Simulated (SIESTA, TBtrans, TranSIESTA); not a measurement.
## 2 layers of MgO(001) between V(100) leads: electron transport

How does 2 layers of MgO(001) between V(100) leads carry current as the voltage rises? The current runs along the third cell vector; the first and last atoms are layers of the leads.

Calculated with SIESTA 5.4.2, TranSIESTA 5.4.2 and TBtrans 5.4.2; PBEsol, numerical atomic orbitals (SZP), PseudoDojo norm-conserving files converted to PSML; Green functions with half-infinite leads, in the first sound run; inputs show where later runs differ.

### Step 1. Set-up

The cell holds 20 atoms: 16 V, 2 O and 2 Mg. Its edges and angles: a = 2.990 Å, b = 2.990 Å, c = 28.845 Å, α = 90.0°, β = 90.0°, γ = 90.0°. Regions: left electrode layer, 6 atoms (6 V); scattering region, 8 atoms (4 V, 2 O and 2 Mg); right electrode layer, 6 atoms (6 V). The structure's axis is c.

Structure file:

```cif
data_structure
_symmetry_space_group_name_H-M 'P 1'
_symmetry_Int_Tables_number 1
_cell_length_a 2.9900
_cell_length_b 2.9900
_cell_length_c 28.8450
_cell_angle_alpha 90.000
_cell_angle_beta 90.000
_cell_angle_gamma 90.000
_cell_volume 257.88
loop_
_atom_site_label
_atom_site_type_symbol
_atom_site_fract_x
_atom_site_fract_y
_atom_site_fract_z
_atom_site_occupancy
V1 V 0.00000 0.00000 0.02591 1
V2 V 0.50000 0.50000 0.07774 1
V3 V 0.00000 0.00000 0.12957 1
V4 V 0.50000 0.50000 0.18140 1
V5 V 0.00000 0.00000 0.23323 1
V6 V 0.50000 0.50000 0.28506 1
V7 V 0.00000 0.00000 0.33689 1
V8 V 0.50000 0.50000 0.38872 1
O9 O 0.50000 0.50000 0.46325 1
Mg10 Mg 0.00000 0.00000 0.46325 1
O11 O 0.00000 0.00000 0.53675 1
Mg12 Mg 0.50000 0.50000 0.53675 1
V13 V 0.00000 0.00000 0.61128 1
V14 V 0.50000 0.50000 0.66311 1
V15 V 0.00000 0.00000 0.71494 1
V16 V 0.50000 0.50000 0.76677 1
V17 V 0.00000 0.00000 0.81860 1
V18 V 0.50000 0.50000 0.87043 1
V19 V 0.00000 0.00000 0.92226 1
V20 V 0.50000 0.50000 0.97409 1
```

### Step 2. The electrode

The half-infinite leads enter through self-energies, which come from the Hamiltonian of one bulk principal layer. This run also gives the lead's Fermi level, to which the junction is matched.

ELEC.fdf reads:

```
SystemLabel ELEC
NumberOfAtoms 6
NumberOfSpecies 3
%block ChemicalSpeciesLabel
  1 23 V
  2 8 O
  3 12 Mg
%endblock ChemicalSpeciesLabel
LatticeConstant 1.0 Ang
%block LatticeVectors
  2.990000 0.000000 0.000000
  0.000000 2.990000 0.000000
  0.000000 0.000000 8.970000
%endblock LatticeVectors
AtomicCoordinatesFormat Ang
%block AtomicCoordinatesAndAtomicSpecies
  0.000000 0.000000 0.747500 1
  1.495000 1.495000 2.242500 1
  0.000000 0.000000 3.737500 1
  1.495000 1.495000 5.232500 1
  0.000000 0.000000 6.727500 1
  1.495000 1.495000 8.222500 1
%endblock AtomicCoordinatesAndAtomicSpecies
XC.Functional GGA
XC.Authors PBEsol
PAO.BasisSize SZP
PAO.EnergyShift 0.01 Ry
PAO.SplitNorm 0.15
Mesh.Cutoff 300 Ry
ElectronicTemperature 300 K
Spin non-polarized
MaxSCFIterations 200
SCF.MustConverge true
SCF.DM.Tolerance 0.0001
SCF.H.Tolerance 0.001 eV
SCF.Mixer.Method Pulay
SCF.Mixer.Weight 0.05
SCF.Mixer.History 10
WriteMullikenPop 1
%block kgrid.MonkhorstPack
  10 0 0 0.0
  0 10 0 0.0
  0 0 12 0.0
%endblock kgrid.MonkhorstPack
Diag.ParallelOverK true
TS.HS.Save true
TS.DE.Save true
```

Run with:

```sh
OMP_NUM_THREADS=1 mpirun -n 4 siesta ELEC.fdf > main.lead.out
```

The log of the run:

```text
[set-up: chosen lines alone; mixer, timer, moment and ruler lines and repeats of a warning are left out throughout]
                           *  WELCOME TO SIESTA  *
reinit: Reading from file ELEC.fdf
reinit: System Label: ELEC
Semicore shell(s) with  8 electrons included in the valence for V
Semicore shell(s) with  8 electrons included in the valence for Mg
%block PAO.Basis                 # Define Basis set
# WARNING: This information might be incomplete!
V                     5                    # Species label, number of l-shells
 n=3   0   1                         # n, l, Nzeta
   2.705
   1.000
 n=4   0   1                         # n, l, Nzeta
   7.312
   1.000
 n=3   1   1                         # n, l, Nzeta
   3.021
   1.000
 n=4   1   1                         # n, l, Nzeta
   7.312
   1.000
 n=3   2   1                         # n, l, Nzeta
   4.839
   1.000
O                     2                    # Species label, number of l-shells
 n=2   0   1                         # n, l, Nzeta
   3.540
   1.000
 n=2   1   1 P   1                   # n, l, Nzeta, Polarization, NzetaPol
   4.291
   1.000
Mg                    4                    # Species label, number of l-shells
 n=2   0   1                         # n, l, Nzeta
   2.336
   1.000
 n=3   0   1                         # n, l, Nzeta
   7.124
   1.000
 n=2   1   1                         # n, l, Nzeta
   2.599
   1.000
 n=3   1   1                         # n, l, Nzeta
   7.124
   1.000
%endblock PAO.Basis
siesta: System type = bulk
initatomlists: Number of atoms, orbitals, and projectors:      6    78   108
redata: Spin configuration                          = none
redata: Mesh Cutoff                                 =   300.0000 Ry
redata: Max. number of SCF Iter                     =      200
Total number of electrons:    78.000000
siesta: k-grid: Number of k-points = 660
Attempting to read DM from file... Failed...
InitMesh: MESH = 32 x 32 x 96 = 98304
InitMesh: Mesh cutoff (required, used) =   300.000   316.563 Ry
[...]
iscf     Eharris(eV)        E_KS(eV)     FreeEng(eV)     dDmax    Ef(eV) dHmax(eV)
   scf:    1   -11962.420274   -12025.766340   -12025.784282  1.613470 -5.139499  5.412218
   scf:    2   -12027.419933   -12026.604365   -12026.623004  0.028443 -5.267957  4.872440
   scf:    3   -12031.894597   -12030.132029   -12030.155232  0.217247 -6.444089  0.038947
   scf:    4   -12030.131997   -12030.132033   -12030.155287  0.001022 -6.449637  0.018538
   scf:    5   -12030.134693   -12030.133422   -12030.156310  0.005170 -6.443659  0.007594
   scf:    6   -12030.133376   -12030.133402   -12030.156315  0.000323 -6.445753  0.001898
   scf:    7   -12030.133447   -12030.133426   -12030.156316  0.000187 -6.445173  0.002771
   scf:    8   -12030.133426   -12030.133426   -12030.156316  0.000004 -6.445201  0.002696
mix: Pulay -- inversion failed, > SVD [rank/size] 3 / 7
   scf:    9   -12030.133409   -12030.133418   -12030.156317  0.000108 -6.445909  0.000200
   scf:   10   -12030.133418   -12030.133418   -12030.156317  0.000004 -6.445899  0.000165
SCF Convergence by DM+H criterion
max |DM_out - DM_in|         :     0.0000035269
max |H_out - H_in|      (eV) :     0.0001645356
SCF cycle converged after 10 iterations
[...]
siesta: E_KS(eV) =           -12030.1334
[...]
Max    0.000000    constrained
[...]
siesta: Final energy (eV):
siesta:  Band Struct. =   -2645.704388
siesta:       Kinetic =    5022.303030
siesta:       Hartree =    2361.841728
siesta:         Edftu =       0.000000
siesta:       Eso     =       0.000000
siesta:    Ext. field =       0.000000
siesta:         Exch. =   -1730.017926
siesta:         Corr. =    -126.567456
siesta:     Bulk bias =       0.000000
siesta:   Exch.-corr. =   -1856.585382
siesta:  Ion-electron =  -10506.123749
siesta:       Ion-ion =   -7051.569046
siesta:       Ekinion =       0.000000
siesta: D3 dispersion =       0.000000
siesta:         Total =  -12030.133418
siesta:         Fermi =      -6.445899
[...]
WARNING: BASIS_ENTHALPY and BASIS_HARRIS_ENTHALPY files are deprecated. They will be removed in future releases.
[...]
Mulliken Atomic Populations:
Atom #   charge [q] valence [e]  Species
     1    -0.000000   13.000000  V
     2    -0.000000   13.000000  V
     3    -0.000000   13.000000  V
     4     0.000000   13.000000  V
     5     0.000000   13.000000  V
     6     0.000000   13.000000  V
--------------------
 Total     0.000000
[...]
Job completed
Job completed
```

It took 16 s on 4 MPI ranks of Arm Neoverse V1, shared host; peak memory 0.72 GiB.

This step gave:

* free energy: -12030.1563 eV
* Fermi energy: -6.446 eV
* orbitals: 78
* largest coupling past the next principal layer: 0 eV

SIESTA lists orbital radii in bohr. The longest on the lead's atoms, 7.31 bohr, is 3.87 Å, so two such orbitals overlap up to 7.74 Å; the nearest atoms of layers two apart are 10.68 Å apart. The projectors of the pseudopotentials let the Hamiltonian reach a little farther than the overlap.

The open system couples each principal layer to its neighbours alone. The stored Hamiltonian has no element past the next layer.

(Part 1 of 6 ends here.)

[Logs are printed without paths, hosts, clocks, repeated set-up lines and the standing remarks that a program may print on its own settings, such as how far it seeks lower states.]

[Hosts, paths, dates, database ids (printed as entryN), source tags and the programs' standing remarks are cut or masked in the printed files.]

[The hand estimate by Mott's formula is printed only where it lies within 25 % of the full integral.]
